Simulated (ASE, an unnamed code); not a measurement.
# 1/2<111> screw dislocation dipole in Li (120 atoms): cheaper and dearer calculations compared, part 2 of 2

Aim: see how far forces, energy and pressure of 1/2<111> screw dislocation dipole in Li (120 atoms) move when the settings change, and what each change costs.

unnamed code; Kohn-Sham DFT, PBE, PAW (set soft_2), plane waves.

The cell: 120 Li. The cell is under 6 Å thick along one periodic direction. The host structure and its lattice constant were typed by rule, without a check against the phase diagram.

So far. Step 10 (Cutoff 350 eV): Forces differ from the reference by 0.008 meV/Å r.m.s.; the energy by +0.16 meV/atom. Step 11 (Other settings): Forces differ from the reference by 0.009 meV/Å r.m.s.

In doubt: too few empty bands were carried (steps 8, 9), so the values of those runs are not to be relied on.

**13. What the reference run shows**

The comparisons rest on this run, so its electronic structure is set out here.

Length of the force by element:

```tsv
element	coordination	atoms	mean length of the force (eV/Å)	spread	least	most
Li	all	120	0.0402	0.0225	0.0027	0.158
```

The mean of these charges, 0.086 e, is only the charge that the projection spills.

Löwdin charges by element (they lack the spilled electrons, 0.086 e an atom on average):

```tsv
element	coordination	atoms	mean charge (e)	spread	least	most
Li	all	120	0.0858	0.004	0.0757	0.100
```

States in the cell by windows of 0.5 eV, zero at the Fermi level; the larger projections on atomic orbitals stand beside the total:

```tsv
from (eV)	to (eV)	total	Li s
-10	-4	0.0	0.0
-4	-3.5	0.3	0.3
-3.5	-3	6.5	6.5
-3	-2.5	10.4	10.3
-2.5	-2	16.0	15.8
-2	-1.5	18.2	17.6
-1.5	-1	17.9	16.9
-1	-0.5	26.0	23.1
-0.5	0	25.8	19.8
0	0.5	30.2	16.3
0.5	1	31.4	11.8
1	1.5	24.7	7.1
1.5	2	12.6	2.3
2	2.5	11.8	1.7
2.5	3	14.2	4.2
```

The stored curve holds about 121 of the 360 electrons; the rest, give or take the few that broadening carries across the Fermi level, lie in deeper levels below its range.

The levels nearest the highest filled one (over half full), pooled over k-points and spins:

```tsv
level less the highest filled one (eV)	occupation
-0.0755	1.86
-0.0396	1.60
-0.0172	1.38
-0.0127	1.33
-0.0075	1.28
0	1.20
0.0224	0.945
0.027	0.894
0.0358	0.796
0.0456	0.69
0.0549	0.593
0.0662	0.482
```

Electrostatic potential energy in the ab plane at fractional z = 0.474, with atoms of Li within 0.2 Å of it. With pseudopotentials it is smooth inside the atoms' cores, unlike the true potential.

Ten even steps from '0' (-19 eV) to '9' (3 eV), each cell a mean:
```
99998633689999999999998999997435899999999999
99999999999999998756899999999999999999997557
98888999998999997200589998889999999999973003
99999988999999999988999999999889999999998889
99998401489987668999999999985104899976679999
99999866899998888999999999998778999998889999
98668999999999998767899985458999999999997557
87447899999999998767899973247999999999987447
99999999999998778999999999999999999987789999
99999866899971004899988899999888999840027999
99999999999998778999999999999999999987789999
84214899987789999999999973247999877899999999
86435899988889999999999974458999877899999999
89999999999998889999976789999999999998899999
68999999999987668999720168999999999987789997
99999999998899999999998899999999988999999999
99999999720048999888999998899998400279998778
99999999875689999999999999999999765789999889
89999766799999999999854589998778999999999999
79998633689999999999743479998657899999999999
99999999998999999888899999999999999999998888
99999999875689997201689999999999865789983004
99999999999999999878899999999999999999998778
89998422589999999999988899985213799999999999
```
Columns run along a (16.0 Å, from fractional 0.27 to 0.73 of the cell; values clipped at the 3rd and 97th percentile), rows up along b (24.9 Å). Atoms in or near the plane, at fractional coordinates: Li at (0.58, 0.00), Li at (0.62, 0.30), Li at (0.33, 0.00), Li at (0.37, 0.30), Li at (0.67, 0.60), Li at (0.71, 0.90), Li at (0.42, 0.60), Li at (0.29, 0.50), Li at (0.46, 0.90).

Valence density in the ab plane at fractional z = 0.474, with atoms of Li within 0.2 Å of it. It is the smooth field of the valence electrons, not physical close to the nuclei.

Ten steps, logarithmic in the rise over the least value, from '0' (0.0 e/Å³) to '9' (4.1 e/Å³), each cell a mean:
```
00000377200000000000000000001674000000000000
00000000000000000143000000000000000000001441
00000000000000000698300000000000000000005994
00000000000000000000000000000000000000000000
00000387300000110000000000002673000001100000
00000022000000000000000000000120000000000000
00220000000000000010000004530000000000000330
00331000000000000021000005750000000000001441
00000000000000100000000000000000000001100000
00000000000006994000000000000000000039960000
00000000000000110000000000000000000000100000
04895000000000000000000006750000001000000000
02773000000000000000000005640000000000000000
00000000000000000000012100000000000000000000
10000000000000110000058610000000000000000000
00000000000000000000000000000000000000000000
00000000069830000000000000000000389600000000
00000000024400000000000000000000044200000000
00000033000000000000035400000010000000000000
00000154100000000000046500000120000000000000
00000000000000000000000000000000000000000000
00000000001100000586100000000000011000004883
00000000000000000010000000000000000000000110
00000498400000000000000000003896000000000000
```
Columns run along a (16.0 Å, from fractional 0.27 to 0.73 of the cell), rows up along b (24.9 Å). Atoms in or near the plane, at fractional coordinates: Li at (0.58, 0.00), Li at (0.62, 0.30), Li at (0.33, 0.00), Li at (0.37, 0.30), Li at (0.67, 0.60), Li at (0.71, 0.90), Li at (0.42, 0.60), Li at (0.29, 0.50), Li at (0.46, 0.90).

Löwdin charges run from +0.08 to +0.10 e, about a mean that is the spilled charge alone. Among metals such projection charges depend strongly on the orbitals used and are no measure of ionicity.

**14. Distances and neighbours**

Bonds and neighbours are counted at the geometry of the runs.

Density 0.533 g/cm³, 21.62 Å³ an atom.

Pair distribution function in bins of 0.2 Å:

```tsv
r (Å)	total
2.80	0.09
3.00	6.49
3.20	0.95
3.40	1.90
3.60	2.06
3.80	0.12
4.00	0.05
4.20	0.01
4.40	0.02
4.60	0.07
4.80	0.63
5.00	3.13
5.20	0.33
5.40	0.10
5.60	0.88
5.80	3.73
6.00	2.42
6.20	0.71
6.40	0.08
6.60	0.08
6.80	0.24
7.00	0.52
7.20	0.29
7.40	0.39
7.60	2.59
7.80	2.46
```

Local excerpt of 13 atoms (numbers count through the whole input) about Li94, which bears the longest force; x, y, z are measured from there.

```tsv
atom	x	y	z	distance (Å)	Löwdin charge (e)	Fx	Fy	Fz (eV/Å)
Li94	0.00	0.00	0.00	0.00	0.10	-0.138	0.076	-0.012
Li95	2.84	0.03	0.25	2.85	0.10	0.092	0.025	0.018
Li71	1.40	-2.49	-0.15	2.86	0.10	0.018	-0.068	-0.017
Li111	-1.45	2.52	0.84	3.03	0.09	-0.017	-0.035	0.014
Li94	0.00	0.00	-3.04	3.04	0.10	-0.138	0.076	-0.012
Li94	0.00	0.00	3.04	3.04	0.10	-0.138	0.076	-0.012
Li93	-2.92	0.04	-0.87	3.05	0.09	0.026	-0.015	-0.012
Li90	1.41	2.50	-1.44	3.21	0.08	0.004	-0.034	0.007
Li98	-1.46	-2.46	1.47	3.21	0.08	0.018	0.017	0.005
Li98	-1.46	-2.46	-1.57	3.26	0.08	0.018	0.017	0.005
Li90	1.41	2.50	1.60	3.29	0.08	0.004	-0.034	0.007
Li93	-2.92	0.04	2.17	3.64	0.09	0.026	-0.015	-0.012
Li111	-1.45	2.52	-2.20	3.65	0.09	-0.017	-0.035	0.014
```

**15. Results**

- free energy per atom: -204.6829 eV/atom
- density: 0.533 g/cm³
- pressure: -0.8246 GPa
- r.m.s. force component: 0.02661 eV/Å
- wall time of the 10 DFT runs: 31 min

What this shows: Among the changes of functional, dispersion, potentials or spin set against this reference, functional r2SCAN (500 eV) moves the forces most, by 2.6 meV/Å r.m.s. Among numerical settings the shift of the forces runs from 0.008 meV/Å (cutoff 350 eV) to 2.1 meV/Å (k-mesh 2×2×8). Differences between support functions and plane waves include what basis error the plane-wave run still has.

20 levels are partly filled, by over 2 % (on the run's k-points), as in a metal.

Measured cost of this study's runs, whether or not they are used above (Li, 120 atoms), on shared hosts:

| program | run | level | k-mesh | cutoff | hardware | runs | wall time |
| --- | --- | --- | --- | --- | --- | --- | --- |
| ASE | building the cell | – | – | – | 1 thread of Intel Xeon at 2.80GHz (Skylake/Cascade Lake) | 1 | 2.1 s |
| unnamed code | SCF and DOS | PBE | 1×1×7 | 420 eV | 8 threads of Arm Neoverse V2 | 2 | 2.1 to 2.3 min each |
| unnamed code | SCF and DOS | PBE | 2×2×8 | 420 eV | 8 threads of Arm Neoverse V2 | 1 | 10 min |
| unnamed code | SCF and DOS (altered settings) | PBE | 1×1×7 | 250 eV | 8 threads of Arm Neoverse V2 | 1 | 70 s |
| unnamed code | SCF and DOS | PBE | 1×1×7 | 780 eV | 8 threads of Arm Neoverse V2 | 1 | 5.5 min |
| unnamed code | SCF and DOS | r2SCAN | 1×1×7 | 500 eV | 8 threads of Arm Neoverse V2 | 1 | 3.7 min |
| unnamed code | SCF and DOS | RPBE | 1×1×7 | 420 eV | 8 threads of Arm Neoverse V2 | 1 | 2.2 min |
| unnamed code | SCF | PBE, low-accuracy support functions | 1×1×7 | 420 eV | 8 threads of Arm Neoverse V2 | 1 | 64 s |
| unnamed code | SCF | PBE, medium-accuracy support functions | 1×1×7 | 420 eV | 8 threads of Arm Neoverse V2 | 1 | 64 s |
| unnamed code | SCF and DOS | PBE | 1×1×7 | 350 eV | 8 threads of Arm Neoverse V2 | 1 | 1.7 min |

[Logs are printed without paths, hosts, clocks, repeated set-up lines and the standing remarks that a program may print on its own settings, such as how far it seeks lower states.]

[Hosts, paths, dates, database ids (printed as entryN), source tags and the programs' standing remarks are cut or masked in the printed files.]
